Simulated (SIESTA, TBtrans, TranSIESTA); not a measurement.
# Green-function transport: 1,4-benzenedithiolate between two C chains (relaxed at zero bias, lead layers held), part 4 of 5

Aim: the current through 1,4-benzenedithiolate between two C chains (relaxed at zero bias, lead layers held) as the bias grows, with the potential solved under bias. The current runs along the third cell vector; the first and last atoms are layers of the leads.

SIESTA 5.4.2, TranSIESTA 5.4.2 and TBtrans 5.4.2; PBE, numerical atomic orbitals (DZP), PseudoDojo norm-conserving files converted to PSML; Green functions with half-infinite leads (the session's first sound run).

So far, transmission at the Fermi level: step 5 (T(E) at 0 V) 0.0368. Also open channels of the lead: step 5 2.00.

## 7. Transmission and current under bias, bias -0.3 V

This step: PBE, numerical atomic orbitals (DZP), PseudoDojo norm-conserving files converted to PSML; open system by non-equilibrium Green functions (TBtrans 5.4.2).

The transmission is formed anew from the Hamiltonian under bias, and the current is its integral weighted by the difference of the leads' Fermi functions.

TBT.fdf reads:

```
TS.Voltage -0.3 eV
%block TBT.k
  1 0 0 0.0
  0 1 0 0.0
  0 0 1 0.0
%endblock TBT.k
%block TBT.Contour.line
  from -2.0125 eV to 2.0125 eV
  delta 0.025 eV
  method mid-rule
%endblock TBT.Contour.line
TBT.T.Bulk true
TBT.DOS.Gf true
TBT.T.Eig 3
TBT.Elecs.Eta 0.0001 eV
TBT.DOS.A true
TBT.Current.Orb true
%include DEV.fdf
```

Started as:

```
OMP_NUM_THREADS=1 mpirun -n 4 tbtrans TBT.fdf > main.tbt-0.3.out
```

What it wrote:

```text
[set-up: chosen lines alone; mixer, timer, moment and ruler lines and repeats of a warning are left out throughout]
                           *  WELCOME TO TBtrans  *
reinit: Reading from file TBT.fdf
reinit: System Label: DEV
tbt: Number of transport k-points = 1
tbt: Electronic temperature (reference)             =  300.0000 K
tbt: Voltage                                        =   -0.3000 Volts
tbt:           >> Electrodes <<
tbt: >> Left
tbt:   Chemical shift                               =   -0.150000 eV
tbt:   Electronic temperature                       =  300.000000 K
tbt:   Electrode self-energy imaginary Eta          =  0.1000E-03 eV
tbt: >> Right
tbt:   Chemical shift                               =    0.150000 eV
tbt:   Electronic temperature                       =  300.000000 K
tbt:   Electrode self-energy imaginary Eta          =  0.1000E-03 eV
ts:              >> TBtrans contour <<
 Left principal cell is perfect!
 Right principal cell is perfect!
Region (16): [A]-device
  [ 7 -- 22 ]
  [ 1 -- 6 ]
  [ 23 -- 28 ]
Region (3): [TRI] device region
tbt: [memory] sum of electrode and sparse: 2.016 MB
tbt: Estimated file size of DEV.TBT.nc: 14.307 MB
[...]
Currents (ensure entire Fermi function window):
Left -> Right, V [V] / I [A]: -.300000     V / -.432176E-06 A
Left -> Right, V [V] / P [W]: -.300000     V / -.620291E-07 W
```

Elapsed: 2.8 s, on 4 MPI ranks of Arm Neoverse V2, shared host; peak memory 0.19 GiB.

This step gave:

```
transmission at the Fermi level : 0.03686
current                         : -8.64e-7 A, both spins
```

One spin; bias -0.3 V. Transmission against energy, zero at the mean Fermi level:

```
energy (eV)  transmission
     -2.000         0.554
     -1.800         0.459
     -1.600         0.357
     -1.400         0.262
     -1.200         0.186
     -1.000         0.131
     -0.800        0.0937
     -0.600        0.0692
     -0.400        0.0534
     -0.200        0.0432
      0.000        0.0369
      0.200        0.0332
      0.400        0.0317
      0.600        0.0322
      0.800        0.0350
      1.000        0.0411
      1.200        0.0530
      1.400        0.0771
      1.600         0.133
      1.800         0.301
      2.000         0.877
```

The current is -0.864 μA for both spins, so I/V is 0.0372 G0. TBtrans prints one spin, half of that. By hand: Landauer's sum over the window from -0.15 to 0.15 eV: T at five even points is 0.0413, 0.0389, 0.0369, 0.0352, 0.0339, Simpson's rule gives a mean of 0.0371, and I ≈ 77.48 µS × 0.0371 × -0.3 V = -0.863 μA, with sharp Fermi edges.

## 8. The open system under bias, bias -0.6 V

This step: PBE, numerical atomic orbitals (DZP), PseudoDojo norm-conserving files converted to PSML; open system by non-equilibrium Green functions (TranSIESTA 5.4.2).

The bias moves on to -0.6 V from the last converged density.

DEV.fdf reads:

```
SystemLabel DEV
NumberOfAtoms 28
NumberOfSpecies 3
%block ChemicalSpeciesLabel
  1 6 C
  2 16 S
  3 1 H
%endblock ChemicalSpeciesLabel
LatticeConstant 1.0 Ang
%block LatticeVectors
  11.140070 0.000000 0.000000
  0.000000 9.000000 0.000000
  0.000000 0.000000 28.676661
%endblock LatticeVectors
AtomicCoordinatesFormat Ang
%block AtomicCoordinatesAndAtomicSpecies
  5.570035 4.500000 0.640000 1
  5.570035 4.500000 1.920000 1
  5.570035 4.500000 3.200000 1
  5.570035 4.500000 4.480000 1
  5.570035 4.500000 5.760000 1
  5.570035 4.500000 7.040000 1
  5.523676 4.590598 8.402689 1
  5.499212 4.651645 9.699257 1
  4.767866 5.224203 11.124163 2
  7.585706 4.947742 12.817918 3
  5.381956 4.889551 12.881227 1
  3.249566 4.925485 13.398940 3
  6.682024 4.909148 13.459982 1
  4.285395 4.897163 13.800791 1
  6.854673 4.897164 14.875872 1
  4.458047 4.909149 15.216680 1
  7.890503 4.925484 15.277723 3
  5.758109 4.889553 15.795423 1
  3.554364 4.947741 15.858745 3
  6.372216 5.224214 17.552492 2
  5.640836 4.651620 18.977657 1
  5.616408 4.590620 20.273685 1
  5.570035 4.500000 21.636661 1
  5.570035 4.500000 22.916661 1
  5.570035 4.500000 24.196661 1
  5.570035 4.500000 25.476661 1
  5.570035 4.500000 26.756661 1
  5.570035 4.500000 28.036661 1
%endblock AtomicCoordinatesAndAtomicSpecies
XC.Functional GGA
XC.Authors PBE
PAO.BasisSize DZP
PAO.EnergyShift 0.01 Ry
PAO.SplitNorm 0.15
Mesh.Cutoff 250 Ry
ElectronicTemperature 300 K
Spin non-polarized
MaxSCFIterations 120
SCF.MustConverge true
SCF.DM.Tolerance 0.002
SCF.H.Tolerance 0.03 eV
TS.SCF.DM.Tolerance 0.0001
TS.SCF.H.Tolerance 3.675e-04 Ry
SCF.Mixer.Method Pulay
SCF.Mixer.Weight 0.1
SCF.Mixer.History 4
WriteMullikenPop 1
%block kgrid.MonkhorstPack
  1 0 0 0.0
  0 1 0 0.0
  0 0 6 0.0
%endblock kgrid.MonkhorstPack
%block TS.Elecs
  Left
  Right
%endblock TS.Elecs
%block TS.Elec.Left
  HS ELEC.TSHS
  DM-init bulk
  chemical-potential Left
  semi-inf-direction -A3
  electrode-position 1
  bulk true
  Eta 0.0001 eV
  Out-of-core true
  tbt.Out-of-core false
%endblock TS.Elec.Left
%block TS.Elec.Right
  HS ELEC.TSHS
  DM-init bulk
  chemical-potential Right
  semi-inf-direction +A3
  electrode-position end -1
  bulk true
  Eta 0.0001 eV
  Out-of-core true
  tbt.Out-of-core false
%endblock TS.Elec.Right
%block TS.ChemPots
  Left
  Right
%endblock TS.ChemPots
%block TS.ChemPot.Left
  mu V/2
  contour.eq
    begin
      C-Left
      T-Left
    end
%endblock TS.ChemPot.Left
%block TS.Contour.C-Left
  part circle
  from -40.0 eV + V/2 to -10 kT + V/2
  points 25
  method g-legendre
%endblock TS.Contour.C-Left
%block TS.Contour.T-Left
  part tail
  from prev to inf
  points 10
  method g-fermi
%endblock TS.Contour.T-Left
%block TS.ChemPot.Right
  mu -V/2
  contour.eq
    begin
      C-Right
      T-Right
    end
%endblock TS.ChemPot.Right
%block TS.Contour.C-Right
  part circle
  from -40.0 eV - V/2 to -10 kT - V/2
  points 25
  method g-legendre
%endblock TS.Contour.C-Right
%block TS.Contour.T-Right
  part tail
  from prev to inf
  points 10
  method g-fermi
%endblock TS.Contour.T-Right
TS.Elecs.Neglect.Principal true
TS.Contours.Eq.Pole 2.5 eV
%block TS.Contours.nEq
  neq
%endblock TS.Contours.nEq
%block TS.Contour.nEq.neq
  part line
  from -|V|/2 - 5 kT to |V|/2 + 5 kT
  delta 0.02 eV
  method mid-rule
%endblock TS.Contour.nEq.neq
SaveElectrostaticPotential true
DM.UseSaveDM true
SolutionMethod transiesta
TS.Voltage -0.6 eV
TS.SCF.dQ.Converge false
TS.Contours.nEq.Eta 0.005 eV
```

Started as:

```
OMP_NUM_THREADS=1 mpirun -n 4 siesta DEV.fdf > main.scf-0.6.out
```

What it wrote:

```text
[...]
initatomlists: Number of atoms, orbitals, and projectors:     28   332   232
siesta: k-grid: Number of k-points = 4
ts: Voltage                                         =   -0.6000 Volts
Attempting to read DM, EDM from TSDE file... Succeeded...
InitMesh: MESH = 108 x 90 x 288 = 2799360
[...]
iscf     Eharris(eV)        E_KS(eV)     FreeEng(eV)     dDmax    Ef(eV) dHmax(eV)
[...]
ts-scf:    7    -5465.056358    -5465.114555    -5465.114555  0.001598 -4.705907  0.006502
ts-q:    54.381    22.365     1.574    22.365     1.580 -0.101E+00
[...]
ts-q:    54.381    22.365     1.574    22.365     1.580 -0.101E+00
ts-scf:   10    -5465.122207    -5465.122323    -5465.122323  0.000092 -4.705907  0.001164
[...]
SCF Convergence by DM+H criterion
max |DM_out - DM_in|         :     0.0000915499
max |H_out - H_in|      (eV) :     0.0011635981
     Q(TS) - Q(dev)          :    -0.1007079546
SCF cycle converged after 10 iterations
Total charge                  [Q]  :    103.89929
Excess charge                [dQ]  : -1.00708E-01
siesta:         Total =   -4237.489985
siesta:         Fermi =      -4.705907
dhscf: Vacuum level (max, mean) =    0.217630   -0.334000 eV
Job completed
```

Run time: 11 s. Hardware: 4 MPI ranks; peak memory 1 GiB.

Electrostatic, mean over the points within 1.5 Å of the atoms' projections. Potential energy less that at 0 V, bias -0.6 V against z:

z (Å), potential energy less that at 0 V, bias -0.6 V (eV) and a bar from the least value:
```
        0     -0.300 
        1     -0.291 
        2     -0.283 #
        3     -0.275 #
        4     -0.268 ##
        5     -0.262 ##
        6     -0.261 ##
        7     -0.263 ##
        8     -0.248 ###
        9     -0.232 ###
       10     -0.206 #####
       11     -0.170 #######
       12     -0.120 #########
       13     -0.044 #############
       14     -0.013 ##############
       15      0.026 ################
       16      0.065 ##################
       17      0.140 ######################
       18      0.176 ########################
       19      0.220 ##########################
       20      0.233 ###########################
       21      0.257 ############################
       22      0.263 ############################
       23      0.262 ############################
       24      0.265 ############################
       25      0.271 #############################
       26      0.279 #############################
       27      0.287 ##############################
       28      0.296 ##############################
```

The open region is not held to a fixed charge; it ends 0.10 electron under neutrality, which is much: levels can be shifted.

## 9. Transmission and current under bias, bias -0.6 V

This step: PBE, numerical atomic orbitals (DZP), PseudoDojo norm-conserving files converted to PSML; open system by non-equilibrium Green functions (TBtrans 5.4.2).

TBT.fdf: that of step 7 with these lines changed.

```diff
@@ -1,2 +1,2 @@
-TS.Voltage -0.3 eV
+TS.Voltage -0.6 eV
 %block TBT.k
```

Started as:

```
OMP_NUM_THREADS=1 mpirun -n 4 tbtrans TBT.fdf > main.tbt-0.6.out
```

What it wrote:

```text
[set-up: chosen lines alone; mixer, timer, moment and ruler lines and repeats of a warning are left out throughout]
                           *  WELCOME TO TBtrans  *
reinit: Reading from file TBT.fdf
reinit: System Label: DEV
tbt: Number of transport k-points = 1
tbt: Electronic temperature (reference)             =  300.0000 K
tbt: Voltage                                        =   -0.6000 Volts
tbt:           >> Electrodes <<
tbt: >> Left
tbt:   Chemical shift                               =   -0.300000 eV
tbt:   Electronic temperature                       =  300.000000 K
[...]
tbt: >> Right
tbt:   Chemical shift                               =    0.300000 eV
tbt:   Electronic temperature                       =  300.000000 K
tbt:   Electrode self-energy imaginary Eta          =  0.1000E-03 eV
ts:              >> TBtrans contour <<
 Left principal cell is perfect!
 Right principal cell is perfect!
Region (16): [A]-device
  [ 7 -- 22 ]
  [ 1 -- 6 ]
  [ 23 -- 28 ]
Region (3): [TRI] device region
tbt: [memory] sum of electrode and sparse: 2.016 MB
tbt: Estimated file size of DEV.TBT.nc: 14.307 MB
[...]
Currents (ensure entire Fermi function window):
Left -> Right, V [V] / I [A]: -.600000     V / -.885658E-06 A
Left -> Right, V [V] / P [W]: -.600000     V / -.246605E-06 W
```

Elapsed: 2.8 s, on 4 MPI ranks; peak memory 0.19 GiB.

One spin; bias -0.6 V. Table of transmission by energy, zero at the mean Fermi level:

```
energy (eV)  transmission
     -2.000         0.546
     -1.800         0.450
     -1.600         0.350
     -1.400         0.258
     -1.200         0.184
     -1.000         0.130
     -0.800        0.0935
     -0.600        0.0693
     -0.400        0.0535
     -0.200        0.0434
      0.000        0.0370
      0.200        0.0333
      0.400        0.0318
      0.600        0.0323
      0.800        0.0351
      1.000        0.0412
      1.200        0.0532
      1.400        0.0774
      1.600         0.134
      1.800         0.304
      2.000         0.886
```

The current is -1.77 μA for both spins, so I/V is 0.0381 G0. TBtrans prints one spin, half of that.

## 10. The open system under bias, bias -0.9 V

This step: PBE, numerical atomic orbitals (DZP), PseudoDojo norm-conserving files converted to PSML; open system by non-equilibrium Green functions (TranSIESTA 5.4.2).

The bias moves on to -0.9 V from the last converged density.

DEV.fdf: that of step 8 with these lines changed.

```diff
@@ -152,3 +152,3 @@
 SolutionMethod transiesta
-TS.Voltage -0.6 eV
+TS.Voltage -0.9 eV
 TS.SCF.dQ.Converge false
```

Started as:

```
OMP_NUM_THREADS=1 mpirun -n 4 siesta DEV.fdf > main.scf-0.9.out
```

What it wrote:

```text
[...]
initatomlists: Number of atoms, orbitals, and projectors:     28   332   232
siesta: k-grid: Number of k-points = 4
ts: Voltage                                         =   -0.9000 Volts
Attempting to read DM, EDM from TSDE file... Succeeded...
InitMesh: MESH = 108 x 90 x 288 = 2799360
[...]
iscf     Eharris(eV)        E_KS(eV)     FreeEng(eV)     dDmax    Ef(eV) dHmax(eV)
[...]
ts-scf:    7    -5465.037963    -5465.097149    -5465.097149  0.001614 -4.705907  0.007080
ts-q:    54.380    22.365     1.572    22.365     1.582 -0.101E+00
[...]
ts-q:    54.380    22.365     1.572    22.365     1.582 -0.101E+00
ts-scf:   10    -5465.098570    -5465.099134    -5465.099134  0.000085 -4.705907  0.001310
[...]
SCF Convergence by DM+H criterion
max |DM_out - DM_in|         :     0.0000850195
max |H_out - H_in|      (eV) :     0.0013098938
     Q(TS) - Q(dev)          :    -0.1010230603
SCF cycle converged after 10 iterations
Total charge                  [Q]  :    103.89898
Excess charge                [dQ]  : -1.01023E-01
siesta:         Total =   -4237.466796
siesta:         Fermi =      -4.705907
dhscf: Vacuum level (max, mean) =    0.368235   -0.334435 eV
Job completed
```

Run time: 12 s. Hardware: 4 MPI ranks; peak memory 1 GiB.

Electrostatic, mean over the points within 1.5 Å of the atoms' projections. Potential energy less that at 0 V, bias -0.9 V against z:

z (Å), potential energy less that at 0 V, bias -0.9 V (eV) and a bar from the least value:
```
        0     -0.450 
        1     -0.437 
        2     -0.424 #
        3     -0.412 #
        4     -0.401 ##
        5     -0.393 ##
        6     -0.391 ##
        7     -0.395 ##
        8     -0.373 ###
        9     -0.348 ###
       10     -0.309 #####
       11     -0.256 #######
       12     -0.179 #########
       13     -0.065 #############
       14     -0.019 ##############
       15      0.039 ################
       16      0.098 ##################
       17      0.209 ######################
       18      0.263 ########################
       19      0.330 ##########################
       20      0.349 ###########################
       21      0.385 ############################
       22      0.394 ############################
       23      0.392 ############################
       24      0.397 ############################
       25      0.407 #############################
       26      0.418 #############################
       27      0.431 ##############################
       28      0.444 ##############################
```

The open region is not held to a fixed charge; it ends 0.10 electron under neutrality, which is much: levels can be shifted.

## 11. The series together

The series side by side:

```
bias (V)  excess charge of the open region (e)
    -0.9                                -0.101
    -0.6                                -0.101
    -0.3                                  -0.1
```

The runs together. Potential energy less that at 0 V against z:

```
z (Å)  -0.9 (eV)  -0.6 (eV)  -0.3 (eV)
    0     -0.450     -0.300     -0.150
    1     -0.437     -0.291     -0.146
    2     -0.424     -0.283     -0.141
    3     -0.412     -0.275     -0.137
    4     -0.401     -0.268     -0.134
    5     -0.393     -0.262     -0.131
    6     -0.391     -0.261     -0.130
    7     -0.395     -0.263     -0.132
    8     -0.373     -0.248     -0.124
    9     -0.348     -0.232     -0.116
   10     -0.309     -0.206     -0.103
   11     -0.256     -0.170    -0.0845
   12     -0.179     -0.120    -0.0597
   13    -0.0652    -0.0435    -0.0217
   14    -0.0192    -0.0130   -0.00661
   15     0.0388     0.0258     0.0129
   16     0.0976     0.0649     0.0323
   17      0.209      0.140     0.0702
   18      0.263      0.176     0.0883
   19      0.330      0.220      0.110
   20      0.349      0.233      0.117
   21      0.385      0.257      0.128
   22      0.394      0.263      0.131
   23      0.392      0.262      0.131
   24      0.397      0.265      0.132
   25      0.407      0.271      0.136
   26      0.418      0.279      0.140
   27      0.431      0.287      0.144
   28      0.444      0.296      0.148
```

## 12. Transmission and current under bias, bias -0.9 V

This step: PBE, numerical atomic orbitals (DZP), PseudoDojo norm-conserving files converted to PSML; open system by non-equilibrium Green functions (TBtrans 5.4.2).

TBT.fdf: that of step 9 with these lines changed.

```diff
@@ -1,2 +1,2 @@
-TS.Voltage -0.6 eV
+TS.Voltage -0.9 eV
 %block TBT.k
```

Started as:

```
OMP_NUM_THREADS=1 mpirun -n 4 tbtrans TBT.fdf > main.tbt-0.9.out
```

What it wrote:

```text
[set-up: chosen lines alone; mixer, timer, moment and ruler lines and repeats of a warning are left out throughout]
                           *  WELCOME TO TBtrans  *
reinit: Reading from file TBT.fdf
reinit: System Label: DEV
tbt: Number of transport k-points = 1
tbt: Electronic temperature (reference)             =  300.0000 K
tbt: Voltage                                        =   -0.9000 Volts
tbt:           >> Electrodes <<
tbt: >> Left
tbt:   Chemical shift                               =   -0.450000 eV
tbt:   Electronic temperature                       =  300.000000 K
[...]
tbt: >> Right
tbt:   Chemical shift                               =    0.450000 eV
tbt:   Electronic temperature                       =  300.000000 K
tbt:   Electrode self-energy imaginary Eta          =  0.1000E-03 eV
ts:              >> TBtrans contour <<
 Left principal cell is perfect!
 Right principal cell is perfect!
Region (16): [A]-device
  [ 7 -- 22 ]
  [ 1 -- 6 ]
  [ 23 -- 28 ]
Region (3): [TRI] device region
tbt: [memory] sum of electrode and sparse: 2.016 MB
tbt: Estimated file size of DEV.TBT.nc: 14.307 MB
[...]
Currents (ensure entire Fermi function window):
Left -> Right, V [V] / I [A]: -.900000     V / -.138314E-05 A
Left -> Right, V [V] / P [W]: -.900000     V / -.557659E-06 W
```

Run time: 2.8 s. Hardware: 4 MPI ranks; peak memory 0.2 GiB.

One spin; bias -0.9 V. Transmission against energy, zero at the mean Fermi level:

energy (eV), transmission and a bar:
```
   -2.000      0.534 #################
   -1.800      0.437 ##############
   -1.600      0.339 ###########
   -1.400      0.251 ########
   -1.200      0.181 #####
   -1.000      0.129 ###
   -0.800      0.093 ##
   -0.600      0.069 #
   -0.400      0.054 #
   -0.200      0.044 
    0.000      0.037 
    0.200      0.034 
    0.400      0.032 
    0.600      0.033 
    0.800      0.035 
    1.000      0.042 
    1.200      0.054 #
    1.400      0.078 ##
    1.600      0.135 ####
    1.800      0.309 ##########
    2.000      0.902 ##############################
```

The current is -2.77 μA for both spins, so I/V is 0.0397 G0. TBtrans prints one spin, half of that.

## 13. Side by side

Results by setting:

```
bias (V)  current (A, both spins)
    -0.9                 -2.77e-6
    -0.6                 -1.77e-6
    -0.3                 -8.64e-7
```

The runs together. The transmission by energy, zero at the mean Fermi level:

```
energy (eV)    -0.9    -0.6    -0.3
     -2.000   0.534   0.546   0.554
     -1.900   0.486   0.500   0.508
     -1.800   0.437   0.450   0.459
     -1.700   0.387   0.400   0.408
     -1.600   0.339   0.350   0.357
     -1.500   0.294   0.302   0.308
     -1.400   0.251   0.258   0.262
     -1.300   0.214   0.218   0.221
     -1.200   0.181   0.184   0.186
     -1.100   0.153   0.155   0.156
     -1.000   0.129   0.130   0.131
     -0.900   0.109   0.110   0.110
     -0.800  0.0932  0.0935  0.0937
     -0.700  0.0800  0.0801  0.0801
     -0.600  0.0694  0.0693  0.0692
     -0.500  0.0607  0.0606  0.0605
     -0.400  0.0537  0.0535  0.0534
     -0.300  0.0481  0.0479  0.0478
     -0.200  0.0436  0.0434  0.0432
     -0.100  0.0400  0.0398  0.0397
      0.000  0.0372  0.0370  0.0369
      0.100  0.0351  0.0349  0.0347
      0.200  0.0336  0.0333  0.0332
      0.300  0.0325  0.0323  0.0322
      0.400  0.0320  0.0318  0.0317
      0.500  0.0320  0.0318  0.0317
      0.600  0.0325  0.0323  0.0322
      0.700  0.0336  0.0334  0.0332
      0.800  0.0354  0.0351  0.0350
      0.900  0.0379  0.0377  0.0375
      1.000  0.0415  0.0412  0.0411
      1.100  0.0466  0.0462  0.0460
      1.200  0.0536  0.0532  0.0530
      1.300  0.0636  0.0631  0.0628
      1.400  0.0781  0.0774  0.0771
      1.500   0.100  0.0992  0.0987
      1.600   0.135   0.134   0.133
      1.700   0.196   0.193   0.192
      1.800   0.309   0.304   0.301
      1.900   0.534   0.523   0.517
      2.000   0.902   0.886   0.877
```

(Part 4 of 5 ends here.)

[Logs are printed without paths, hosts, clocks, repeated set-up lines and the standing remarks that a program may print on its own settings, such as how far it seeks lower states.]

[Hosts, paths, dates, database ids (printed as entryN), source tags and the programs' standing remarks are cut or masked in the printed files.]

[The hand estimate by Mott's formula is printed only where it lies within 25 % of the full integral.]
